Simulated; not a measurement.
## The perfect Mo wire along [100], 5 atoms a period

Wanted: the relaxed geometry and the bands of the Mo wire along [100], 5 atoms a period.

Main program and level: unnamed code; DFT PBE, plane waves, PAW; relaxation of a wire's period; PAW set soft_1, in the first sound run; inputs show where later runs differ.

## Step 1: The starting structure

The cell holds 5 atoms: 5 Mo. Cell: a = 9.960 Å, b = 9.960 Å, c = 3.160 Å, α = 90.0°, β = 90.0°, γ = 90.0°. Vacuum lies along a and b. The structure's axis is c.

## Step 2: Relaxing the period

Band widths follow the bond lengths, so the wire is relaxed first. The atoms and the third cell vector are free; the box across stays fixed as vacuum. A Fermi-Dirac smearing is set since the result may be a metal. The pressure printed is a third of the stress's trace over the whole box, vacuum included; only the stress along the axis is relaxed.

Contents of input.yaml:

```yaml
crystal:
  lattice:
    - [9.96, 0.0, 0.0]
    - [0.0, 9.96, 0.0]
    - [0.0, 0.0, 3.16]
  atoms:
    - { symbol: Mo, position: [0.5, 0.5, 0.0] }
    - { symbol: Mo, position: [0.341365462, 0.341365462, 0.5] }
    - { symbol: Mo, position: [0.341365462, 0.658634538, 0.5] }
    - { symbol: Mo, position: [0.658634538, 0.341365462, 0.5] }
    - { symbol: Mo, position: [0.658634538, 0.658634538, 0.5] }
kpoints:
  mp_grid: { grid: [1, 1, 26] }
scf:
  occupations: { method: fermi_dirac, width: 0.05 }
hamiltonian:
  xc: pbe
  pseudopotentials: { kind: paw, paw: { folder: soft_1 } }
relax:
  cell: { fix: [a, b, alpha, beta, gamma] }
  max_steps: 45
  f_tol: 0.03
```

Command:

```bash
dft run input.yaml --threads 4 --pin off --max-ram 16384MiB --backend cpu --events-out ev --progress --plain --runs-dir out
```

Numbers of over 12 decimals in the logs are rounded to 6 here.

Log:

```text
Engine: dft, aarch64-unknown-linux-gnu
Pseudopotentials: kind: paw
Pseudopotential: Mo, paw, valence charge 14, recommended cutoff 420 eV (normal), soft_1/Mo.paw
Functional definition: PBE
  parameter kappa = 0.804
  parameter beta = 0.066725
  exchange = pbe_x(kappa = kappa, mu = beta*pi^2/3)
  correlation = pbe_c(beta = beta)
Crystal: 5 atoms, lattice volume = 313.477 Å³
Basis set: ecut = 420 eV, 6175 PW (Γ), exchange–correlation on 144×144×48 points (8 copies of the dense FFT grid, shifted against one another)
Bands: 42, of which v1, the nominal top of the filled ones, is band 35 counted from 1 (34 counted from 0)
Symmetry: 16 space group operations
Space group: P4/mmm (ITA 123), of the structure as read, at distance tolerance 6.8e-5 Å
k-points: 14 of 26
Non-local potential: Mo, projectors of the file, l = 0: 3, l = 1: 2, l = 2: 2, l = 3: 1
PAW form: soft (Blöchl's): semilocal exchange-correlation on the pseudo side does not see the compensation charge
PAW one-centre angular grid: Mo, 590 points (default); XC on 64 Gauss nodes
Initial density: superposition of atomic densities (neutral atoms: chi_scale 0, normalization atom)
Initial wavefunctions: pseudopotential atomic-orbital guess
Functional: x = pbe(κ = 0.804, μ = 0.219515), c = pbe(β = 0.066725)
SCF iter   1: F=—  HF=-24770.452562 eV  |F-HF|=—  |Δ(HF+E_count)|=         —  Δρ=5.41e-2  dr2=3.22e1  ethr=3.10e-3  ⟨swp⟩=7.6  Hψ=2333  notcnv=0
preconditioner: auto → LDOS  [metal: Δε(μ)=0.101 eV  Ē_g=3.002 eV  σ=0.050 eV  W_gap=0.42  n_scr=46 (ndim 8)  ℏωp=11.5 eV  f_vac=0.480  D(μ)=8.07/eV (n_scr^D=46)  β→1.0]
SCF iter   2: F=—  HF=-24767.980377 eV  |F-HF|=—  |Δ(HF+E_count)|=    2.47e0  Δρ=4.81e-2  dr2=3.62e1  ethr=3.10e-3  ⟨swp⟩=4.5  Hψ=1774  notcnv=0
SCF iter   3: F=—  HF=-24764.916591 eV  |F-HF|=—  |Δ(HF+E_count)|=    3.06e0  Δρ=1.28e-2  dr2=1.88e0  ethr=3.10e-3  ⟨swp⟩=3.8  Hψ=1677  notcnv=0
SCF iter   4: F=—  HF=-24764.802072 eV  |F-HF|=—  |Δ(HF+E_count)|=   1.15e-1  Δρ=4.51e-3  dr2=1.37e-1  ethr=2.69e-3  ⟨swp⟩=2.2  Hψ=755  notcnv=0
SCF iter   5: F=—  HF=-24764.803249 eV  |F-HF|=—  |Δ(HF+E_count)|=   1.18e-3  Δρ=1.62e-3  dr2=2.07e-2  ethr=1.95e-4  ⟨swp⟩=3.0  Hψ=1004  notcnv=0
SCF iter   6: F=—  HF=-24764.805305 eV  |F-HF|=—  |Δ(HF+E_count)|=   2.06e-3  Δρ=6.17e-4  dr2=1.55e-3  ethr=2.96e-5  ⟨swp⟩=2.0  Hψ=801  notcnv=0
SCF iter   7: F=—  HF=-24764.805793 eV  |F-HF|=—  |Δ(HF+E_count)|=   4.88e-4  Δρ=1.75e-4  dr2=1.01e-4  ethr=2.21e-6  ⟨swp⟩=2.0  Hψ=810  notcnv=0
SCF iter   8: F=—  HF=-24764.805840 eV  |F-HF|=—  |Δ(HF+E_count)|=   4.68e-5  Δρ=5.81e-5  dr2=9.85e-6  ethr=1.45e-7  ⟨swp⟩=2.0  Hψ=798  notcnv=0
SCF iter   9: F=—  HF=-24764.806089 eV  |F-HF|=—  |Δ(HF+E_count)|=   2.49e-4  Δρ=1.68e-5  dr2=2.99e-6  ethr=1.41e-8  ⟨swp⟩=2.1  Hψ=818  notcnv=0
SCF iter  10: F=-24764.806089 eV  HF=-24764.806089 eV  |F-HF|=9.00e-9  |Δ(HF+E_count)|=   4.39e-7  Δρ=2.92e-6  dr2=8.41e-8  ethr=1.43e-10  ⟨swp⟩=4.6  Hψ=2457  notcnv=0
SCF 1 converged in 10 iterations: F = -24764.806089 eV  dr2 = 8.41e-8
  greatest PAW one-centre occupation: 0.999 electrons in one spin orbital (limit 2), on the Mo atom at site 0 (counted from 0), in its partial waves of l = 0
relax step   1: F+E_penalty+E_count = -24764.80608918 eV  Δ(F+E_penalty+E_count) = +0.000e0 eV  max|allowed force component| = 2.548e0 eV/Å  Δτ_max = 0.0000 Å  P = -8.850 GPa  Ω = 313.477 Å³  fix = [a, b, alpha, beta, gamma]  reactions: a -8.368, b -8.368 GPa  (10 SCF iters, dr2 threshold 1.00e-7 eV, accepted)
Crystal: 5 atoms, lattice volume = 306.189 Å³
Basis set: ecut = 420 eV, 6015 PW (Γ), exchange–correlation on 144×144×48 points (8 copies of the dense FFT grid, shifted against one another)
Initial density: handed on by an earlier stage of this run
Initial wavefunctions: those handed on with the density
SCF iter   1: F=—  HF=-24767.680143 eV  |F-HF|=—  |Δ(HF+E_count)|=         —  Δρ=2.46e-2  dr2=3.69e0  ethr=3.10e-3  ⟨swp⟩=10.5  Hψ=2590  notcnv=0
preconditioner: auto → LDOS  [metal: Δε(μ)=0.086 eV  Ē_g=2.987 eV  σ=0.050 eV  W_gap=0.39  n_scr=46 (ndim 8)  ℏωp=11.6 eV  f_vac=0.540  D(μ)=6.69/eV (n_scr^D=28)  β→1.0]
SCF iter   2: F=—  HF=-24767.353488 eV  |F-HF|=—  |Δ(HF+E_count)|=   3.27e-1  Δρ=9.06e-3  dr2=2.26e-1  ethr=3.10e-3  ⟨swp⟩=2.2  Hψ=993  notcnv=0
SCF iter   3: F=—  HF=-24767.341257 eV  |F-HF|=—  |Δ(HF+E_count)|=   1.22e-2  Δρ=2.13e-3  dr2=2.19e-2  ethr=3.23e-4  ⟨swp⟩=2.4  Hψ=1006  notcnv=0
SCF iter   4: F=—  HF=-24767.338603 eV  |F-HF|=—  |Δ(HF+E_count)|=   2.65e-3  Δρ=3.47e-4  dr2=6.04e-4  ethr=3.13e-5  ⟨swp⟩=2.4  Hψ=963  notcnv=0
SCF iter   5: F=—  HF=-24767.338685 eV  |F-HF|=—  |Δ(HF+E_count)|=   8.19e-5  Δρ=1.27e-4  dr2=1.13e-4  ethr=8.63e-7  ⟨swp⟩=2.0  Hψ=981  notcnv=0
SCF iter   6: F=—  HF=-24767.338926 eV  |F-HF|=—  |Δ(HF+E_count)|=   2.40e-4  Δρ=4.67e-5  dr2=1.05e-5  ethr=1.62e-7  ⟨swp⟩=2.0  Hψ=951  notcnv=0
SCF iter   7: F=—  HF=-24767.338929 eV  |F-HF|=—  |Δ(HF+E_count)|=   3.09e-6  Δρ=1.67e-5  dr2=1.06e-6  ethr=1.51e-8  ⟨swp⟩=2.4  Hψ=1107  notcnv=0
SCF iter   8: F=-24767.338929 eV  HF=-24767.338929 eV  |F-HF|=5.25e-8  |Δ(HF+E_count)|=   5.55e-7  Δρ=4.10e-6  dr2=3.21e-8  ethr=7.14e-10  ⟨swp⟩=5.3  Hψ=2193  notcnv=0
SCF 2 converged in 8 iterations: F = -24767.338929 eV  dr2 = 3.21e-8
relax step   2: F+E_penalty+E_count = -24767.33892926 eV  Δ(F+E_penalty+E_count) = -2.533e0 eV  max|allowed force component| = 1.319e0 eV/Å  Δτ_max = 0.1930 Å  P = -3.464 GPa  Ω = 306.189 Å³  energy of the carried Pulay correction = +3.510e-4 eV  fix = [a, b, alpha, beta, gamma]  reactions: a -4.088, b -4.088 GPa  (8 SCF iters, dr2 threshold 5.00e-7 eV, accepted)
Crystal: 5 atoms, lattice volume = 311.227 Å³
Basis set: ecut = 420 eV, 6127 PW (Γ), exchange–correlation on 144×144×48 points (8 copies of the dense FFT grid, shifted against one another)
SCF iter   1: F=—  HF=-24768.076761 eV  |F-HF|=—  |Δ(HF+E_count)|=         —  Δρ=2.47e-2  dr2=3.75e0  ethr=3.10e-3  ⟨swp⟩=10.0  Hψ=2540  notcnv=0
preconditioner: auto → LDOS  [metal: Δε(μ)=0.014 eV  Ē_g=3.574 eV  σ=0.050 eV  W_gap=0.07  n_scr=46 (ndim 8)  ℏωp=11.5 eV  f_vac=0.579  D(μ)=8.25/eV (n_scr^D=46)  β→1.0]
SCF iter   2: F=—  HF=-24768.239207 eV  |F-HF|=—  |Δ(HF+E_count)|=   1.62e-1  Δρ=2.45e-2  dr2=4.81e0  ethr=3.10e-3  ⟨swp⟩=3.2  Hψ=1226  notcnv=0  defer=4
SCF iter   3: F=—  HF=-24767.690315 eV  |F-HF|=—  |Δ(HF+E_count)|=   5.49e-1  Δρ=3.20e-3  dr2=5.05e-2  ethr=3.10e-3  ⟨swp⟩=2.3  Hψ=994  notcnv=0  defer=4
SCF iter   4: F=—  HF=-24767.692960 eV  |F-HF|=—  |Δ(HF+E_count)|=   2.65e-3  Δρ=9.28e-4  dr2=2.44e-3  ethr=7.21e-5  ⟨swp⟩=2.0  Hψ=896  notcnv=0  defer=4
SCF iter   5: F=—  HF=-24767.693630 eV  |F-HF|=—  |Δ(HF+E_count)|=   6.70e-4  Δρ=3.43e-4  dr2=6.49e-4  ethr=3.49e-6  ⟨swp⟩=2.4  Hψ=1043  notcnv=0  defer=4
SCF iter   6: F=—  HF=-24767.693857 eV  |F-HF|=—  |Δ(HF+E_count)|=   2.27e-4  Δρ=1.42e-4  dr2=4.97e-5  ethr=9.27e-7  ⟨swp⟩=2.1  Hψ=876  notcnv=0  defer=4
SCF iter   7: F=—  HF=-24767.694170 eV  |F-HF|=—  |Δ(HF+E_count)|=   3.13e-4  Δρ=4.74e-5  dr2=6.58e-6  ethr=7.10e-8  ⟨swp⟩=2.4  Hψ=928  notcnv=0  defer=4
SCF iter   8: F=-24767.694179 eV  HF=-24767.694179 eV  |F-HF|=5.92e-7  |Δ(HF+E_count)|=   8.18e-6  Δρ=1.12e-5  dr2=2.11e-7  ethr=7.14e-10  ⟨swp⟩=4.1  Hψ=2548  notcnv=0
SCF 3 converged in 8 iterations: F = -24767.694179 eV  dr2 = 2.11e-7
relax step   3: F+E_penalty+E_count = -24767.69417920 eV  Δ(F+E_penalty+E_count) = -3.552e-1 eV  max|allowed force component| = 1.078e0 eV/Å  Δτ_max = 0.1947 Å  P = +3.781 GPa  Ω = 311.227 Å³  energy of the carried Pulay correction = +1.074e-4 eV  fix = [a, b, alpha, beta, gamma]  reactions: a +2.826, b +2.826 GPa  (8 SCF iters, dr2 threshold 5.00e-7 eV, accepted)
[...]
relax step   4: F+E_penalty+E_count = -24767.96919778 eV  Δ(F+E_penalty+E_count) = -2.750e-1 eV  max|allowed force component| = 1.559e-1 eV/Å  Δτ_max = 0.0485 Å  P = +0.158 GPa  Ω = 318.333 Å³  energy of the carried Pulay correction = -2.288e-4 eV  fix = [a, b, alpha, beta, gamma]  reactions: a -0.492, b -0.492 GPa  (8 SCF iters, dr2 threshold 5.00e-7 eV, accepted)
[...]
relax step   5: F+E_penalty+E_count = -24768.07372455 eV  Δ(F+E_penalty+E_count) = -1.045e-1 eV  max|allowed force component| = 5.167e-2 eV/Å  Δτ_max = 0.0402 Å  P = +0.145 GPa  Ω = 329.788 Å³  energy of the carried Pulay correction = -7.529e-4 eV  fix = [a, b, alpha, beta, gamma]  reactions: a -0.182, b -0.182 GPa  (7 SCF iters, dr2 threshold 5.00e-7 eV, accepted)
[...]
relax step   6: F+E_penalty+E_count = -24768.11558601 eV  Δ(F+E_penalty+E_count) = -4.186e-2 eV  max|allowed force component| = 4.092e-2 eV/Å  Δτ_max = 0.0371 Å  P = +0.183 GPa  Ω = 341.184 Å³  energy of the carried Pulay correction = -1.254e-3 eV  fix = [a, b, alpha, beta, gamma]  reactions: a +0.055, b +0.055 GPa  (7 SCF iters, dr2 threshold 5.00e-7 eV, accepted)
[...]
relax step   7: F+E_penalty+E_count = -24768.12511064 eV  Δ(F+E_penalty+E_count) = -9.525e-3 eV  max|allowed force component| = 7.908e-3 eV/Å  Δτ_max = 0.0158 Å  P = +0.041 GPa  Ω = 347.557 Å³  energy of the carried Pulay correction = -1.526e-3 eV  fix = [a, b, alpha, beta, gamma]  reactions: a -0.025, b -0.025 GPa  (7 SCF iters, dr2 threshold 4.81e-7 eV, accepted)
[...]
relax step   8: F+E_penalty+E_count = -24768.12745408 eV  Δ(F+E_penalty+E_count) = -2.343e-3 eV  max|allowed force component| = 1.153e-2 eV/Å  Δτ_max = 0.0145 Å  P = -0.008 GPa  Ω = 352.955 Å³  energy of the carried Pulay correction = -1.751e-3 eV  fix = [a, b, alpha, beta, gamma]  reactions: a -0.018, b -0.018 GPa  (8 SCF iters, dr2 threshold 7.57e-8 eV, accepted)
Initial wavefunctions: pseudopotential atomic-orbital guess (no wavefunctions were taken with the density)
iter 1 solved again at ethr=3.78e-7 eV; its pass at ethr=3.10e-3 eV (dr2=2.65e-4 eV) is discarded
SCF iter   1: F=—  HF=-24768.129112 eV  |F-HF|=—  |Δ(HF+E_count)|=         —  Δρ=1.71e-4  dr2=1.77e-5  ethr=3.78e-7  ⟨swp⟩=4.0  Hψ=4099  notcnv=0
preconditioner: auto → LDOS  [insulator: Δε(μ)=0.126 eV  Ē_g=3.097 eV  σ=0.050 eV  W_gap=0.50  n_scr=54 (ndim 8)  ℏωp=10.8 eV  f_vac=0.586  D(μ)=5.37/eV (n_scr^D=20)  ε∞_Penn≈13.2  β→1.0]
SCF iter   2: F=—  HF=-24768.130994 eV  |F-HF|=—  |Δ(HF+E_count)|=   1.88e-3  Δρ=3.16e-5  dr2=1.44e-5  ethr=2.54e-8  ⟨swp⟩=4.2  Hψ=1458  notcnv=0
SCF iter   3: F=—  HF=-24768.130989 eV  |F-HF|=—  |Δ(HF+E_count)|=   5.27e-6  Δρ=1.27e-5  dr2=1.02e-6  ethr=2.06e-8  ⟨swp⟩=2.0  Hψ=783  notcnv=0
SCF iter   4: F=—  HF=-24768.131218 eV  |F-HF|=—  |Δ(HF+E_count)|=   2.29e-4  Δρ=7.69e-6  dr2=9.42e-7  ethr=1.45e-9  ⟨swp⟩=2.0  Hψ=951  notcnv=0
SCF iter   5: F=—  HF=-24768.131218 eV  |F-HF|=—  |Δ(HF+E_count)|=   8.72e-9  Δρ=4.15e-6  dr2=1.60e-7  ethr=1.35e-9  ⟨swp⟩=2.0  Hψ=806  notcnv=0
SCF iter   6: F=—  HF=-24768.131218 eV  |F-HF|=—  |Δ(HF+E_count)|=  6.51e-10  Δρ=8.71e-7  dr2=5.02e-9  ethr=2.29e-10  ⟨swp⟩=2.0  Hψ=762  notcnv=0
SCF iter   7: F=—  HF=-24768.131218 eV  |F-HF|=—  |Δ(HF+E_count)|=  4.73e-10  Δρ=2.54e-7  dr2=3.16e-10  ethr=7.17e-12  ⟨swp⟩=2.6  Hψ=1044  notcnv=0
SCF iter   8: F=-24768.131218 eV  HF=-24768.131218 eV  |F-HF|=7.28e-12  |Δ(HF+E_count)|=  1.75e-10  Δρ=7.84e-8  dr2=1.68e-11  ethr=1.00e-12  ⟨swp⟩=4.0  Hψ=2503  notcnv=0
SCF 9 converged in 8 iterations: F = -24768.131218 eV  dr2 = 1.68e-11
relax step   9: F+E_penalty+E_count = -24768.13121813 eV  Δ(F+E_penalty+E_count) = -3.764e-3 eV  max|allowed force component| = 1.080e-2 eV/Å  Δτ_max = 0.0000 Å  P = +0.005 GPa  Ω = 352.955 Å³  fix = [a, b, alpha, beta, gamma]  reactions: a -0.016, b -0.016 GPa  stress off target by 4.59e-2 GPa on what of the cell is left free  SCF on the basis re-selected at this cell (its energy is not comparable with the rows above)  (8 SCF iters)
basis re-selected at this cell: Δ(F+E_penalty+E_count) = -3.764e-3 eV, ΔP = +0.012 GPa vs the last step (what re-selecting the basis moved, of the pressure what is left beyond the Pulay correction that the steps carried, after the strain that the cell walked since its last selection, with what the two solves' SCF thresholds leave and, on support functions, any second-order correction that the steps lacked; it is no m [...]
SCF converged after 8 iterations
Free energy (F): -24768.131218 eV
Harris-Foulkes:  -24768.131218 eV  (|F-HF|=7.28e-12)
Internal energy: -24768.080875 eV  (E = F + TS)
E sigma→0 (E₀):  -24768.106047 eV
Entropy (-TS):   -0.050343 eV (-10.069 meV/atom)
Fermi energy:    2.151405 eV
--- Per-component energies (eV) ---
  E_band       = -1560.240816
  E_kinetic    = 2112.615515
  E_local      = -22468.287119  (includes V_loc(G=0)·N_el)
  E_nonlocal   = 759.976888
  E_hartree    = 9964.389516
  E_xc         = -871.189162
  E_vxc        = -1084.714870  (∫ρ·V_xc dr)
  E_paw        = -16065.710627  (= ΣΔE_a)
  E_vpaw       = -808.610360  (= ΣTr[D̂ρ^β])
  E_aug_tail   = 0.000238  (compensation charges beyond the density's cutoff)
  E_ewald      = 1800.123875
  E_smearing   = -0.050343  (= −TS)
  E_closure    = 0.000000  (closes the sum)
  Σ components = -24768.131218   (vs F -24768.131218, Δ=0.00e0)
--- Forces (eV/Å), atoms counted from 1 ---
  atom   1  Mo    -0.00000000    -0.00000000    -0.00000000
  atom   2  Mo    -0.01079903    -0.01079903    -0.00000000
  atom   3  Mo    -0.01079903     0.01079903     0.00000000
  atom   4  Mo     0.01079903    -0.01079903    -0.00000000
  atom   5  Mo     0.01079903     0.01079903     0.00000000
  max |Σ_I F_I| component: 5.20e-18 eV/Å
--- Stress (GPa, compression-positive) ---
       -0.015634      -0.000000       0.000000
       -0.000000      -0.015634       0.000000
        0.000000       0.000000       0.045874
  P = ⅓ Tr σ = 0.0049 GPa (0.049 kbar)
--- Relaxed structure (8 steps of the walk, 8 accepted, 1 SCFs on fresh bases) ---
  F+E_penalty+E_count = -24768.13121813 eV   max|allowed force component| = 1.080e-2 eV/Å   (the final SCF, on the basis selected at the relaxed cell)
  cell:  # Å, volume = 352.9548 Å³
    - [9.96, 0.0, 0.0]
    - [0.0, 9.96, 0.0]
    - [0.0, 0.0, 3.557955]
  atoms:
    - { symbol: Mo, position: [0.500000, 0.500000, 0.0] }
    - { symbol: Mo, position: [0.373092, 0.373092, 0.5] }
    - { symbol: Mo, position: [0.373092, 0.626908, 0.5] }
    - { symbol: Mo, position: [0.626908, 0.373092, 0.5] }
    - { symbol: Mo, position: [0.626908, 0.626908, 0.5] }
```

The job ended after 27 s (4 threads of Arm Neoverse V1, shared host; peak memory 0.74 GiB; 1.7 min of CPU time).

(Continued in part 2 of 2.)

[Logs are printed without paths, hosts, clocks, repeated set-up lines and the standing remarks that a program may print on its own settings, such as how far it seeks lower states.]

[Hosts, paths, dates, database ids (printed as entryN), source tags and the programs' standing remarks are cut or masked in the printed files.]
